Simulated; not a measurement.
# Magnetic state of 1 ML Cr on Rh(001), 2 substrate layers from several starts, part 2 of 2

A self-consistent run ends on one state, which hangs on the start. Several orders of 1 ML Cr on Rh(001), 2 substrate layers are therefore started and their energies compared.

Plane-wave spin-polarised DFT; first run at PBE; each input names its own settings.

So far, largest site moment (μB): step 4 (run 1 (ferro +)) 2.89.

## (5) Start 2: antiferro q=(1/2,1/2,0) +−

Level of this step: PBE; plane-wave spin-polarised DFT, collinear, PAW, self-consistent single point; PAW set soft_1.

Wavevectors q are in fractions of the reciprocal vectors of the first cell as typed.

Now an order with opposed moments, at the same cutoff and smearing.

This order needs a doubled cell of 6 atoms.

The input, input.yaml:

```yaml
crystal:
  lattice:
    - [5.36793, 0.0, 0.0]
    - [2.683965, 2.683965, 0.0]
    - [0.0, 0.0, 17.706982]
  atoms:
    - { symbol: Rh, position: [0.0, 0.0, 0.3946839] }
    - { symbol: Rh, position: [0.5, 0.0, 0.3946839] }
    - { symbol: Rh, position: [0.0, 0.5, 0.5057015] }
    - { symbol: Rh, position: [0.5, 0.5, 0.5057015] }
    - { symbol: Cr, position: [0.0, 0.0, 0.6021196], spin: 2.5 }
    - { symbol: Cr, position: [0.5, 0.0, 0.6021196], spin: -2.5 }
magnetization:
  spin_polarized: true
kpoints:
  mp_grid: { grid: [6, 12, 1] }
hamiltonian:
  xc: pbe
  pseudopotentials: { kind: paw, paw: { folder: soft_1 } }
scf:
  occupations: { method: fermi_dirac, width: 0.1 }
  lower_state_search: "off"
checkpoint:
  write: ground.run
  compress: false
  write_wavefunctions: false
  write_every: 100000
output:
  write_density: true
  write_potential: true
  elf: true
  volumetric_format: npy
```

Started as:

```console
dft run input.yaml --threads 4 --pin off --max-ram 8192MiB --backend cpu --events-out ev --progress --plain --runs-dir out
```

Numbers of over 12 decimals in the logs are rounded to 6 here.

The program printed:

```text
[...]
Crystal: 6 atoms, lattice volume = 255.110 Å³
Basis set: ecut = 420 eV, 4971 PW (Γ)
Bands: 61, of which v1, the nominal top of the filled ones, is band 48 counted from 1 (47 counted from 0)
Symmetry: 8 space group operations
[...]
k-points: 16 of 72
[...]
Starting moments: Σ|m| = 5 μB on 2 of 6 sites
Starting magnetic order: antiferromagnet; a translation exchanges its spin sublattices: spin-degenerate at every k-point
[...]
SCF iter   1: F=—  HF=-32367.342087 eV  |F-HF|=—  |Δ(HF+E_count)|=         —  Δρ=6.61e-2 (↑6.61e-2 ↓6.61e-2)  dr2=9.40e1  dr2_m=3.03e0  M=0.000 μB ∫|m|=3.269 μB  β_m=0.30  ethr=3.10e-3  ⟨swp⟩=7.9  Hψ=4317  notcnv=0
[...]
SCF iter  16: F=-32362.528233 eV  HF=-32362.528233 eV  |F-HF|=7.31e-9  |Δ(HF+E_count)|=   8.64e-7  Δρ=1.29e-6 (↑1.24e-6 ↓1.29e-6)  dr2=1.05e-8  dr2_m=3.03e-9  M=0.000 μB ∫|m|=6.548 μB  ethr=1.04e-10  ⟨swp⟩=2.7  Hψ=1952  notcnv=0
SCF 1 converged in 16 iterations: F = -32362.528233 eV  dr2 = 1.05e-8
[...]
WARN: The output density's exchange-correlation potential varies sharply where the density is thin. Do not read a vacuum level from v_tot or v_xc, or from such a field of the output density. On a cell that repeats whose density bears no net charge and no dipole along the vacuum's axis use v_es (v_loc + v_h of the components); under efield.dipole_correction with no amplitude use v_es + v_field, which holds any externa [...]
SCF converged after 16 iterations
Magnetization: 0.0000 μB (48.0000 up, 48.0000 down)
Absolute magnetization: 6.6143 μB (∫|ρ↑−ρ↓|, with the PAW one-centre terms)
[...]
Per-site moments (μB) at R_I (Å): [(-0.063922, 1.107136), (0.063922, 1.107136), (-1.0577257754389071e-16, 1.053016), (6.865890251765748e-17, 1.053016), (2.730373, 1.053016), (-2.730373, 1.053016)]
Free energy (F): -32362.528233 eV
[...]
Internal energy: -32362.181937 eV  (E = F + TS)
E sigma→0 (E₀):  -32362.355085 eV
Entropy (-TS):   -0.346296 eV (-57.716 meV/atom)
Fermi energy:    3.412376 eV
[...]
--- Band table (eV; the first three rows and the last of 32) ---
  k-point 0 ↑: bands = [... 44 lower, 3.3518, 3.6271, 3.7033, 3.8290, 3.8290, 3.9735, 4.5406, 5.0482, ... 9 higher]
  k-point 1 ↑: bands = [... 44 lower, 3.2890, 3.5228, 3.5986, 3.8139, 3.8672, 3.9604, 4.2402, 4.6211, ... 9 higher]
  k-point 2 ↑: bands = [... 44 lower, 2.9733, 3.1100, 3.2985, 3.5020, 3.7137, 3.7716, 3.9845, 4.3145, ... 9 higher]
  k-point 15 ↓: bands = [... 44 lower, 2.5829, 2.7773, 2.8099, 2.8866, 3.0852, 3.2815, 3.6592, 3.7677, ... 9 higher]
```

It took 14 s on 4 threads of Arm Neoverse V1, shared host; peak memory 0.94 GiB.

Site moment by atom:

```csv
atom,site moment (μB)
Rh1,-0.06
Rh2,0.06
Rh3,0.00
Rh4,0.00
Cr5,2.73
Cr6,-2.73
```

The run ends antiferromagnetic, with moments up to 2.73 μB, 68.8 meV an atom below the first run in free energy.

## (6) Start 3: antiferro q=(0,1/2,0) +−

A self-consistent run from these starting moments shows which magnetic state they lead to.

The cell is doubled to 6 atoms to hold this order.

This run holds the same structure in another cell (a 5.368 → 2.684 Å, b 3.796 → 5.368 Å, γ 45.0 → 90.0°).

input.yaml, the sections that differ from step 5:

```yaml
crystal:
  lattice:
    - [2.683965, 0.0, 0.0]
    - [0.0, 5.36793, 0.0]
    - [0.0, 0.0, 17.706982]
  atoms:
    - { symbol: Rh, position: [0.0, 0.0, 0.3946839] }
    - { symbol: Rh, position: [0.0, 0.5, 0.3946839] }
    - { symbol: Rh, position: [0.5, 0.25, 0.5057015] }
    - { symbol: Rh, position: [0.5, 0.75, 0.5057015] }
    - { symbol: Cr, position: [0.0, 0.0, 0.6021196], spin: 2.5 }
    - { symbol: Cr, position: [0.0, 0.5, 0.6021196], spin: -2.5 }
kpoints:
  mp_grid: { grid: [12, 6, 1] }
# magnetization, hamiltonian, scf, checkpoint: as in step 5
# output: removed
```

The program printed:

```text
[...]
Crystal: 6 atoms, lattice volume = 255.110 Å³
Basis set: ecut = 420 eV, 4971 PW (Γ)
Bands: 61, of which v1, the nominal top of the filled ones, is band 48 counted from 1 (47 counted from 0)
Symmetry: 4 space group operations
[...]
k-points: 28 of 72
[...]
Starting moments: Σ|m| = 5 μB on 2 of 6 sites
[...]
Per-site moments (μB) at R_I (Å): [(0.408434, 1.107136), (-0.408434, 1.107136), (-1.4093190933279186e-16, 1.053016), (2.2690263004511034e-16, 1.053016), (2.792481, 1.053016), (-2.792481, 1.053016)]
Free energy (F): -32362.438231 eV
[...]
Internal energy: -32362.092663 eV  (E = F + TS)
E sigma→0 (E₀):  -32362.265447 eV
Entropy (-TS):   -0.345568 eV (-57.595 meV/atom)
Fermi energy:    3.426643 eV
[...]
[key lines of the parts left out:]
SCF converged after 18 iterations
Magnetization: 0.0000 μB (48.0000 up, 48.0000 down)
```

It took 15 s on 4 threads; peak memory 0.88 GiB.

Site moment by atom:

```csv
atom,site moment (μB)
Rh1,0.41
Rh2,-0.41
Rh3,0.00
Rh4,0.00
Cr5,2.79
Cr6,-2.79
```

The run ends antiferromagnetic, with moments up to 2.79 μB, 53.8 meV an atom below the first run in free energy.

## (7) The states side by side

Lowest of the starts tried; no proof of the ground state. Ranking, by row:

```csv
typed order,final state,order kept,energy over the lowest (meV an atom),energy (meV a magnetic atom),largest moment (μB),net moment (μB a cell),atoms
"antiferro q=(1/2,1/2,0) +-",antiferromagnetic,yes,0,0,2.73,0,6
"antiferro q=(0,1/2,0) +-",antiferromagnetic,yes,15,45,2.792,0,6
ferro +,ferromagnetic,yes,68.78,206.4,2.886,3.453,3
```

## (8) Check by the couplings

Couplings from a run on the lowest state (constrained moments), the nearest shells, then any above a tenth of the largest J:

```csv
pair,distance (Å),mean J (meV),range within the shell (meV)
Cr–Cr,2.68,-24.1,0
Cr–Cr,3.80,-16.8,0
Cr–Cr,5.37,4.90,0
Cr–Cr,6.00,-0.223,0
Cr–Cr,7.59,1.42,0
```

With E = −Σ J e·e over ordered pairs, summed pair by pair out to 8.05 Å, the orders cost (meV a magnetic atom):

```csv
typed order,self-consistent,from the couplings
"antiferro q=(1/2,1/2,0) +-",0.0,0.0
"antiferro q=(0,1/2,0) +-",45.0,-27.5
ferro +,206.4,214.3
```

## (9) What came out

| Item | Value |
| --- | --- |
| lowest state found | antiferromagnetic (typed antiferro q=(1/2,1/2,0) +−) |
| largest site moment in that state | 2.73 μB |
| net moment a cell in that state | 0 μB |
| next state | antiferromagnetic, 45.0 meV a magnetic atom higher |

**Reading.** Of the runs that finished, the antiferromagnetic state from the start «antiferro q=(1/2,1/2,0) +−» lies lowest, with moments up to 2.73 μB, 45 meV a magnetic atom below the next, another antiferromagnetic state. The moments on Cr change by no more than 6 % between the orders, so they keep their size. A coupling run on the lowest state with moments reads a negative rotation (-60 meV a cell at q = (0.00, -0.50, 0.00) of its cell, a point of a coarse mesh), so another order, collinear or not, may lie lower; for orders in the ranking the self-consistent energies outweigh this reading. The couplings rank the orders otherwise than the self-consistent runs; why was not tested.

**Limits.** Only free energies at a smearing of 0.1 eV are compared; with states at the Fermi level the differences shift at zero width. Only 3 distinct end states were reached, which is no proof of the ground state: further patterns and wavevectors are not in the ranking. The program's own search for lower states was off in the run that this rests on.

[Logs and program files are shortened in this print: banners, set-up blocks, solver, clock and traceback lines can be left out without a mark of their own.]

[Logs are printed without paths, hosts, clocks, repeated set-up lines and the standing remarks that a program may print on its own settings, such as how far it seeks lower states.]

[Hosts, paths, dates, database ids (printed as entryN), source tags and the programs' standing remarks are cut or masked in the printed files.]

[Where a cell is said to come from a database of computed structures, the database is the Materials Project.]
